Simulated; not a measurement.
# 3-layer alpha-Al2Se3 ferroelectric layer (AB) in a perpendicular field

Wanted: the out-of-plane response of the 3-layer alpha-Al2Se3 ferroelectric layer (AB). A positive field points along +c.

Method: plane-wave DFT, PBE-D3(BJ), built-in PAW (set soft_1); PAW set soft_1.

## Step 1: Starting point

The cell holds 15 atoms: 9 Se and 6 Al. Its edges and angles: a = 3.790 Å, b = 3.790 Å, c = 83.036 Å, α = 90.0°, β = 90.0°, γ = 120.0°. Regions: layer 1: alpha-Al2Se3 ferroelectric layer, 5 atoms (3 Se and 2 Al); layer 2: alpha-Al2Se3 ferroelectric layer, 5 atoms (3 Se and 2 Al); layer 3: alpha-Al2Se3 ferroelectric layer, 5 atoms (3 Se and 2 Al). Vacuum lies along c.

## Step 2: Relaxation

The starting cell is a guess, so the in-plane lattice and the atoms are relaxed first, with the slab cut off from its images along the normal.

input.yaml reads:

```yaml
crystal:
  lattice:
    - [3.79, 0.0, 0.0]
    - [-1.895, 3.2822362803, 0.0]
    - [0.0, 0.0, 83.0363553837]
  atoms:
    - { symbol: Se, position: [0.0, 0.0, 0.3432231565] }
    - { symbol: Al, position: [0.3333333333, 0.6666666667, 0.358517504] }
    - { symbol: Se, position: [0.3333333333, 0.6666666667, 0.3875409359] }
    - { symbol: Al, position: [0.6666666667, 0.3333333333, 0.4077987082] }
    - { symbol: Se, position: [0.0, 0.0, 0.4228523554] }
    - { symbol: Se, position: [0.6666666667, 0.3333333333, 0.4601854005] }
    - { symbol: Al, position: [0.0, 0.0, 0.4754797481] }
    - { symbol: Se, position: [0.0, 0.0, 0.5045031799] }
    - { symbol: Al, position: [0.3333333333, 0.6666666667, 0.5247609522] }
    - { symbol: Se, position: [0.6666666667, 0.3333333333, 0.5398145995] }
    - { symbol: Se, position: [0.0, 0.0, 0.5771476446] }
    - { symbol: Al, position: [0.3333333333, 0.6666666667, 0.5924419921] }
    - { symbol: Se, position: [0.3333333333, 0.6666666667, 0.6214654239] }
    - { symbol: Al, position: [0.6666666667, 0.3333333333, 0.6417231963] }
    - { symbol: Se, position: [0.0, 0.0, 0.6567768435] }
  periodic: [true, true, false]
kpoints:
  mp_grid: { grid: [12, 12, 1] }
hamiltonian:
  xc: pbe
  dispersion: d3bj
  pseudopotentials: { kind: paw, paw: { folder: soft_1 } }
scf:
  occupations: { method: fermi_dirac, width: 0.05 }
  convergence: { dr2_threshold: 1.0e-09 }
relax:
  f_tol: 0.004
  max_steps: 90
  cell: {}
output:
  write_potential: true
  write_density: true
  volumetric_format: npy
```

Command:

```sh
> dft run input.yaml --threads 4 --pin off --max-ram 12288MiB --backend cpu --events-out ev --progress --plain --runs-dir out
```

Numbers of over 12 decimals in the logs are rounded to 6 here.

Log:

```text
Warning: relax.cell: scf.convergence.dr2_threshold = 1e-9 eV is looser than the 1.1550732775e-10 eV advised for a relaxation that steers and ends on the stress (1e-10 eV for each atom of the cell: 15, times the square of relax.cell.stress_2d_tol = 0.05 N/m over 36.0 Å (the atoms' height at the walk's start and 5 Å past either face), 1.387e-2 GPa, over a crystal's default 0.05). What an SCF threshold leaves in a stress goes as its square root, and in the free energy as the threshold itself, and one threshold admits the most on a small cell: [figures from the program's tests cut] Set scf.convergence.dr2_threshold to 1.1550732775e-10 eV or tighter. [rest of the remark cut]
Engine: dft, aarch64-unknown-linux-gnu
Pseudopotentials: kind: paw
Pseudopotential: Se, paw, valence charge 16, recommended cutoff 420 eV (normal), soft_1/Se.paw
Pseudopotential: Al, paw, valence charge 3, recommended cutoff 420 eV (normal), soft_1/Al.paw
Functional definition: PBE
  parameter kappa = 0.804
  parameter beta = 0.066725
  exchange = pbe_x(kappa = kappa, mu = beta*pi^2/3)
  correlation = pbe_c(beta = beta)
Crystal: 15 atoms, lattice volume = 1032.945 Å³
Basis set: ecut = 420 eV, 20257 PW (Γ), exchange–correlation on 54×54×1152 points (8 copies of the dense FFT grid, shifted against one another)
Bands: 98, of which v1, the nominal top of the filled ones, is band 81 counted from 1 (80 counted from 0)
Symmetry: 6 space group operations
Space group: P3m1 (ITA 156), of the structure as read, at distance tolerance 1.0e-4 Å
k-points: 19 of 144 (time reversal used)
Non-local potential: Se, projectors of the file, l = 0: 2, l = 1: 2, l = 2: 3, l = 3: 1
Non-local potential: Al, projectors of the file, l = 0: 2, l = 1: 2, l = 2: 1
PAW form: soft (Blöchl's): semilocal exchange-correlation on the pseudo side does not see the compensation charge
PAW one-centre angular grid: Se, 590 points (default); XC on 64 Gauss nodes
PAW one-centre angular grid: Al, 110 points (default); XC on 64 Gauss nodes
Initial density: superposition of atomic densities (neutral atoms: chi_scale 0, normalization atom)
Initial wavefunctions: pseudopotential atomic-orbital guess
Functional: x = pbe(κ = 0.804, μ = 0.219515), c = pbe(β = 0.066725)
SCF iter   1: F=—  HF=-52464.599270 eV  |F-HF|=—  |Δ(HF+E_count)|=         —  Δρ=1.91e-2  dr2=7.77e0  ethr=3.10e-3  ⟨swp⟩=11.9  Hψ=9680  notcnv=0  defer=21
preconditioner: auto → Resta (q_TF=auto, 2.004 Å⁻¹)  ε∞=2.0  [insulator: Δε(μ)=2.115 eV  Ē_g=9.575 eV  σ=0.050 eV  W_gap=1.00  n_scr=142 (ndim 8)  ℏωp=9.8 eV  f_vac=0.642  D(μ)=0.00/eV (n_scr^D=0)  ε∞_Penn≈2.0  vacuum switching on, ρ_ref=6.6e-3 e/Å³]
SCF iter   2: F=—  HF=-52480.550550 eV  |F-HF|=—  |Δ(HF+E_count)|=    1.60e1  Δρ=4.09e-2  dr2=6.36e3  ethr=3.10e-3  ⟨swp⟩=5.9  Hψ=3297  notcnv=0  defer=176  recentre
preconditioner: auto → LDOS  [metal: Δε(μ)=0.060 eV  Ē_g=8.096 eV  σ=0.050 eV  W_gap=0.29  n_scr=142 (ndim 8)  ℏωp=9.5 eV  f_vac=0.643  D(μ)=4.58/eV (n_scr^D=22)  β→1.0]
SCF iter   3: F=—  HF=-52464.383545 eV  |F-HF|=—  |Δ(HF+E_count)|=    1.62e1  Δρ=1.83e-2  dr2=7.18e0  ethr=3.10e-3  ⟨swp⟩=4.0  Hψ=3346  notcnv=0  defer=70
SCF iter   4: F=—  HF=-52464.102293 eV  |F-HF|=—  |Δ(HF+E_count)|=   2.81e-1  Δρ=1.62e-2  dr2=6.17e0  ethr=3.10e-3  ⟨swp⟩=1.8  Hψ=2247  notcnv=0  defer=73
SCF iter   5: F=—  HF=-52463.805970 eV  |F-HF|=—  |Δ(HF+E_count)|=   2.96e-1  Δρ=1.40e-2  dr2=5.06e0  ethr=3.10e-3  ⟨swp⟩=2.0  Hψ=2325  notcnv=0  defer=131
SCF iter   6: F=—  HF=-52463.109490 eV  |F-HF|=—  |Δ(HF+E_count)|=   6.96e-1  Δρ=6.02e-3  dr2=1.71e0  ethr=3.10e-3  ⟨swp⟩=2.8  Hψ=2461  notcnv=0  defer=158
SCF iter   7: F=—  HF=-52463.046267 eV  |F-HF|=—  |Δ(HF+E_count)|=   6.32e-2  Δρ=2.16e-3  dr2=1.28e0  ethr=1.06e-3  ⟨swp⟩=2.0  Hψ=2621  notcnv=0  defer=185
SCF iter   8: F=—  HF=-52463.014468 eV  |F-HF|=—  |Δ(HF+E_count)|=   3.18e-2  Δρ=8.98e-4  dr2=8.43e-1  ethr=7.88e-4  ⟨swp⟩=2.5  Hψ=2149  notcnv=0  defer=186
SCF iter   9: F=—  HF=-52463.008162 eV  |F-HF|=—  |Δ(HF+E_count)|=   6.31e-3  Δρ=7.15e-4  dr2=8.40e-1  ethr=5.21e-4  ⟨swp⟩=2.6  Hψ=2427  notcnv=0  defer=176
SCF iter  10: F=—  HF=-52466.472110 eV  |F-HF|=—  |Δ(HF+E_count)|=    3.46e0  Δρ=2.44e-2  dr2=1.94e3  ethr=5.18e-4  ⟨swp⟩=5.7  Hψ=4436  notcnv=0  defer=176  recentre
SCF iter  11: F=—  HF=-52463.000228 eV  |F-HF|=—  |Δ(HF+E_count)|=    3.47e0  Δρ=5.79e-4  dr2=7.86e-1  ethr=5.18e-4  ⟨swp⟩=3.9  Hψ=2983  notcnv=0  defer=135
SCF iter  12: F=—  HF=-52462.990027 eV  |F-HF|=—  |Δ(HF+E_count)|=   1.02e-2  Δρ=5.39e-4  dr2=7.29e-1  ethr=4.85e-4  ⟨swp⟩=1.9  Hψ=2308  notcnv=0  defer=134
SCF iter  13: F=—  HF=-52462.979037 eV  |F-HF|=—  |Δ(HF+E_count)|=   1.10e-2  Δρ=4.54e-4  dr2=6.34e-1  ethr=4.50e-4  ⟨swp⟩=1.9  Hψ=2017  notcnv=0  defer=134
SCF iter  14: F=—  HF=-52462.968844 eV  |F-HF|=—  |Δ(HF+E_count)|=   1.02e-2  Δρ=4.30e-4  dr2=5.72e-1  ethr=3.91e-4  ⟨swp⟩=1.9  Hψ=2115  notcnv=0  defer=135
SCF iter  15: F=—  HF=-52462.951668 eV  |F-HF|=—  |Δ(HF+E_count)|=   1.72e-2  Δρ=3.83e-4  dr2=4.57e-1  ethr=3.53e-4  ⟨swp⟩=1.6  Hψ=2111  notcnv=0  defer=148
SCF iter  16: F=—  HF=-52462.938985 eV  |F-HF|=—  |Δ(HF+E_count)|=   1.27e-2  Δρ=3.43e-4  dr2=3.73e-1  ethr=2.82e-4  ⟨swp⟩=2.0  Hψ=2057  notcnv=0  defer=165
SCF iter  17: F=—  HF=-52462.932609 eV  |F-HF|=—  |Δ(HF+E_count)|=   6.38e-3  Δρ=3.17e-4  dr2=3.25e-1  ethr=2.30e-4  ⟨swp⟩=1.9  Hψ=2218  notcnv=0  defer=171
SCF iter  18: F=—  HF=-52462.924824 eV  |F-HF|=—  |Δ(HF+E_count)|=   7.79e-3  Δρ=3.04e-4  dr2=2.57e-1  ethr=2.00e-4  ⟨swp⟩=1.8  Hψ=1914  notcnv=0  defer=171
SCF iter  19: F=—  HF=-52462.913266 eV  |F-HF|=—  |Δ(HF+E_count)|=   1.16e-2  Δρ=3.88e-4  dr2=1.39e-1  ethr=1.59e-4  ⟨swp⟩=2.2  Hψ=2057  notcnv=0  defer=171
SCF iter  20: F=—  HF=-52462.955720 eV  |F-HF|=—  |Δ(HF+E_count)|=   4.25e-2  Δρ=1.88e-3  dr2=7.56e0  ethr=8.61e-5  ⟨swp⟩=3.4  Hψ=2717  notcnv=0  defer=159  recentre
SCF iter  21: F=—  HF=-52462.914207 eV  |F-HF|=—  |Δ(HF+E_count)|=   4.15e-2  Δρ=6.70e-4  dr2=9.75e-1  ethr=8.61e-5  ⟨swp⟩=2.4  Hψ=2195  notcnv=0  defer=150
SCF iter  22: F=—  HF=-52462.906302 eV  |F-HF|=—  |Δ(HF+E_count)|=   7.91e-3  Δρ=9.51e-5  dr2=7.45e-3  ethr=8.61e-5  ⟨swp⟩=1.5  Hψ=2150  notcnv=0  defer=145
SCF iter  23: F=—  HF=-52462.906298 eV  |F-HF|=—  |Δ(HF+E_count)|=   4.45e-6  Δρ=1.36e-4  dr2=3.67e-2  ethr=4.60e-6  ⟨swp⟩=2.7  Hψ=2463  notcnv=0  defer=146
SCF iter  24: F=—  HF=-52462.906125 eV  |F-HF|=—  |Δ(HF+E_count)|=   1.72e-4  Δρ=1.05e-4  dr2=2.32e-2  ethr=4.60e-6  ⟨swp⟩=1.6  Hψ=1855  notcnv=0  defer=146
[...]
relax step   7: F+E_penalty+E_count = -52463.59338752 eV  Δ(F+E_penalty+E_count) = -9.700e-5 eV  max|allowed force component| = 2.299e-3 eV/Å  Δτ_max = 0.0081 Å  P = -0.004 N/m  Ω = 1004.639 Å³  energy of the carried Pulay correction = +8.181e-4 eV  fix = [c, alpha, beta]  reactions: c -0.000 N/m  (10 SCF iters, accepted)
Basis set: ecut = 420 eV, 19741 PW (Γ), exchange–correlation on 50×50×1152 points (8 copies of the dense FFT grid, shifted against one another)
Initial wavefunctions: pseudopotential atomic-orbital guess (no wavefunctions were taken with the density)
iter 1 solved again at ethr=3.30e-7 eV; its pass at ethr=3.10e-3 eV (dr2=5.35e-4 eV) is discarded
SCF iter   1: F=—  HF=-52463.592412 eV  |F-HF|=—  |Δ(HF+E_count)|=         —  Δρ=9.18e-6  dr2=2.10e-7  ethr=3.30e-7  ⟨swp⟩=7.0  Hψ=17058  notcnv=0  defer=2
eigensolver tolerance schedule: the retry pair's looser diagonalisation over-reported the residual by 2551.06 of it (diagonalisation noise at 0.37 of the residual, at the tolerance the schedule requests for it); recorded, not acted on — ethr = c·dr2/N_el stays at c = 1.0e-1
SCF iter   2: F=—  HF=-52463.592607 eV  |F-HF|=—  |Δ(HF+E_count)|=   1.95e-4  Δρ=2.58e-6  dr2=3.97e-7  ethr=1.29e-10  ⟨swp⟩=5.0  Hψ=6000  notcnv=0  defer=2
SCF iter   3: F=—  HF=-52463.592607 eV  |F-HF|=—  |Δ(HF+E_count)|=   7.76e-8  Δρ=3.27e-6  dr2=1.38e-6  ethr=1.29e-10  ⟨swp⟩=3.5  Hψ=3749  notcnv=0  defer=3  recentre
SCF iter   4: F=—  HF=-52463.592607 eV  |F-HF|=—  |Δ(HF+E_count)|=   1.48e-7  Δρ=1.35e-6  dr2=2.30e-7  ethr=1.29e-10  ⟨swp⟩=3.5  Hψ=3563  notcnv=0  defer=3
SCF iter   5: F=—  HF=-52463.592606 eV  |F-HF|=—  |Δ(HF+E_count)|=   2.32e-8  Δρ=6.06e-7  dr2=9.81e-9  ethr=1.29e-10  ⟨swp⟩=2.4  Hψ=2153  notcnv=0  defer=3
SCF iter   6: F=—  HF=-52463.592606 eV  |F-HF|=—  |Δ(HF+E_count)|=  2.47e-10  Δρ=2.21e-7  dr2=1.15e-9  ethr=6.06e-12  ⟨swp⟩=3.0  Hψ=3147  notcnv=0  defer=3
SCF iter   7: F=-52463.592606 eV  HF=-52463.592606 eV  |F-HF|=1.62e-9  |Δ(HF+E_count)|=   2.07e-9  Δρ=8.97e-8  dr2=1.65e-10  ethr=1.00e-12  ⟨swp⟩=18.2  Hψ=13293  notcnv=0
SCF 8 converged in 7 iterations: F = -52463.592606 eV  dr2 = 1.65e-10
relax step   8: F+E_penalty+E_count = -52463.59260648 eV  Δ(F+E_penalty+E_count) = +7.810e-4 eV  max|allowed force component| = 2.272e-3 eV/Å  Δτ_max = 0.0000 Å  P = -0.008 N/m  Ω = 1004.639 Å³  fix = [c, alpha, beta]  reactions: c -0.000 N/m  stress off target by 8.36e-3 N/m on what of the cell is left free  SCF on the basis re-selected at this cell (its energy is not comparable with the rows above)  (7 SCF iters)
basis re-selected at this cell: Δ(F+E_penalty+E_count) = +7.810e-4 eV, ΔP = -0.004 N/m vs the last step (what re-selecting the basis moved, of the pressure what is left beyond the Pulay correction that the steps carried, after the strain that the cell walked since its last selection, with what the two solves' SCF thresholds leave and, on support functions, any second-order correction that the steps lacked; it is no measure of the basis error at this ecutwfc). The dense FFT grid was sized anew with the basis: this SCF ran on 25×25×576 points, the steps before it on 27×27×576, so part of this shift can come from that change (see relax.cell in the input reference). [rest of the remark cut]
WARN: The output density's exchange-correlation potential varies sharply where the density is thin. Do not read a vacuum level from v_tot or v_xc, or from such a field of the output density. On a cell that repeats whose density bears no net charge and no dipole along the vacuum's axis use v_es (v_loc + v_h of the components); under efield.dipole_correction with no amplitude use v_es + v_field, which holds any externa [...]
SCF converged after 7 iterations
Free energy (F): -52463.592606 eV
Harris-Foulkes:  -52463.592606 eV  (|F-HF|=1.62e-9)
Internal energy: -52463.582642 eV  (E = F + TS)
E sigma→0 (E₀):  -52463.587624 eV
Entropy (-TS):   -0.009964 eV (-0.664 meV/atom)
Fermi energy:    -4.697063 eV
--- Per-component energies (eV) ---
  E_band       = -5516.213453
  E_kinetic    = 1143.414894
  E_local      = -2267206.592117  (includes V_loc(G=0)·N_el)
  E_nonlocal   = -3134.704744
  E_hartree    = 1133194.365771
  E_xc         = -997.540852
  E_vxc        = -995.747179  (∫ρ·V_xc dr)
  E_paw        = -21984.926563  (= ΣΔE_a)
  E_vpaw       = -1711.311423  (= ΣTr[D̂ρ^β])
  E_aug_tail   = -0.003297  (compensation charges beyond the density's cutoff)
  E_ewald      = 1106526.964728
  E_disp       = -4.560463  (pairwise vdW)
  E_smearing   = -0.009964  (= −TS)
  E_closure    = -0.000000  (closes the sum)
  Σ components = -52463.592606   (vs F -52463.592606, Δ=0.00e0)
--- Forces (eV/Å), atoms counted from 1 ---
  atom   1  Se     0.00000000     0.00000000     0.00042219
  atom   2  Al    -0.00000000    -0.00000000     0.00017734
  atom   3  Se     0.00000000     0.00000000    -0.00111202
  atom   4  Al     0.00000000     0.00000000     0.00227263
  atom   5  Se    -0.00000000    -0.00000000    -0.00149583
  atom   6  Se     0.00000000     0.00000000    -0.00069181
  atom   7  Al    -0.00000000    -0.00000000     0.00026606
  atom   8  Se     0.00000000     0.00000000     0.00018026
  atom   9  Al     0.00000000     0.00000000    -0.00047778
  atom  10  Se    -0.00000000    -0.00000000     0.00005165
  atom  11  Se     0.00000000     0.00000000    -0.00136963
  atom  12  Al    -0.00000000    -0.00000000     0.00017485
  atom  13  Se     0.00000000     0.00000000     0.00110172
  atom  14  Al     0.00000000     0.00000000    -0.00016549
  atom  15  Se    -0.00000000    -0.00000000     0.00067000
  max |Σ_I F_I| component: 4.12e-6 eV/Å
--- 2D stress c σ (N/m, compression-positive) ---
       -0.008358       0.000000      -0.000000
        0.000000      -0.008358      -0.000000
       -0.000000      -0.000000      -0.000000
  P = ½ c Tr σ = -0.0084 N/m
--- Band table (eV; the first three rows and the last of 19) ---
  k-point 0: bands = [... 77 lower, -5.2342, -5.2342, -4.7835, -4.7835, -4.4591, -3.5561, -3.0384, -2.7354, ... 13 higher]
  k-point 1: bands = [... 77 lower, -5.5580, -5.4288, -5.1285, -4.7404, -4.0421, -3.1265, -2.7112, -2.3521, ... 13 higher]
  k-point 2: bands = [... 77 lower, -5.8007, -5.6331, -5.5689, -4.7663, -3.5895, -2.9072, -2.6271, -2.3995, ... 13 higher]
  k-point 18: bands = [... 77 lower, -6.9279, -6.7334, -6.1226, -5.1928, -4.2259, -3.4419, -3.1078, -2.5108, ... 13 higher]
  the weakly bound empty levels are not read free of the cell's end (no_gap_told)
--- Relaxed structure (7 steps of the walk, 7 accepted, 1 SCFs on fresh bases) ---
  F+E_penalty+E_count = -52463.59260648 eV   max|allowed force component| = 2.272e-3 eV/Å   (the final SCF, on the basis selected at the relaxed cell)
  cell:  # Å, volume = 1004.6390 Å³
    - [3.737710, -1.9351342474751213e-18, 0]
    - [-1.868855, 3.236951, 0]
    - [0, 0, 83.0363553837]
  atoms:
    - { symbol: Se, position: [-4.7141200895346154e-18, -1.9737298213655542e-17, 0.349399] }
    - { symbol: Al, position: [0.333333, 0.666667, 0.363039] }
    - { symbol: Se, position: [0.333333, 0.666667, 0.390970] }
    - { symbol: Al, position: [0.666667, 0.333333, 0.409634] }
    - { symbol: Se, position: [-1.549678345430705e-17, -1.973729821365554e-17, 0.424596] }
    - { symbol: Se, position: [0.666667, 0.333333, 0.463080] }
    - { symbol: Al, position: [-1.6933023666358412e-17, -1.973729821365554e-17, 0.476633] }
    - { symbol: Se, position: [-1.94793164464247e-17, -1.973729821365554e-17, 0.504609] }
    - { symbol: Al, position: [0.333333, 0.666667, 0.523215] }
    - { symbol: Se, position: [0.666667, 0.333333, 0.538191] }
    - { symbol: Se, position: [-2.2485361658889364e-17, -1.973729821365554e-17, 0.576018] }
    - { symbol: Al, position: [0.333333, 0.666667, 0.589582] }
    - { symbol: Se, position: [0.333333, 0.666667, 0.617573] }
    - { symbol: Al, position: [0.666667, 0.333333, 0.636309] }
    - { symbol: Se, position: [-3.2856191814211224e-17, -1.973729821365554e-17, 0.651384] }
```

The job ended after 13 min (4 threads of Arm Neoverse V1, shared host; peak memory 3 GiB; 50 min of CPU time).

Relaxation path:

```csv
step,energy less that of the first step (eV),largest force component (eV/Å),volume (Å³)
1,0.0000,1.2495,1032.95
2,-0.6202,0.3495,1016.44
3,-0.6756,0.1852,1001.20
4,-0.6860,0.0375,1002.29
5,-0.6872,0.0319,1003.99
6,-0.6873,0.0106,1004.73
7,-0.6874,0.0023,1004.64
8*,-0.6866,0.0023,1004.64
```

Relaxation steps marked * repeat the geometry before them on a plane-wave basis chosen anew for their cell, so energy and pressure can jump there.

The run keeps the 6 symmetry operations that it works with, so distortions that break them were not tested.

```csv
cell as run,before,after,change
a (Å),3.790,3.738,-1.4 %
b (Å),3.790,3.738,-1.4 %
```

The atoms that moved most (Å, along periodic axes as changes of fractional coordinates times the final cell, across vacuum about the mean position):

```csv
atom,dx,dy,dz,length
Se1,0.000,0.000,0.513,0.513
Al14,0.000,0.000,-0.450,0.450
Se15,0.000,0.000,-0.448,0.448
Al2,0.000,0.000,0.375,0.375
Se13,0.000,0.000,-0.323,0.323
Se3,0.000,0.000,0.285,0.285
Se6,0.000,0.000,0.240,0.240
Al12,0.000,0.000,-0.237,0.237
```

This step gave:

```yaml
energy_at_zero_smearing: -52463.5876 eV
```

The lattice constant a goes from 3.790 to 3.738 Å.

(Continued in part 2 of 2.)

[Logs are printed without paths, hosts, clocks, repeated set-up lines and the standing remarks that a program may print on its own settings, such as how far it seeks lower states.]

[Hosts, paths, dates, database ids (printed as entryN), source tags and the programs' standing remarks are cut or masked in the printed files.]

[Maps of the electrostatic potential energy from the program leave out the sawtooth potential of an applied field or a dipole correction, so their vacuum need not be flat; planar profiles and work functions include it.]
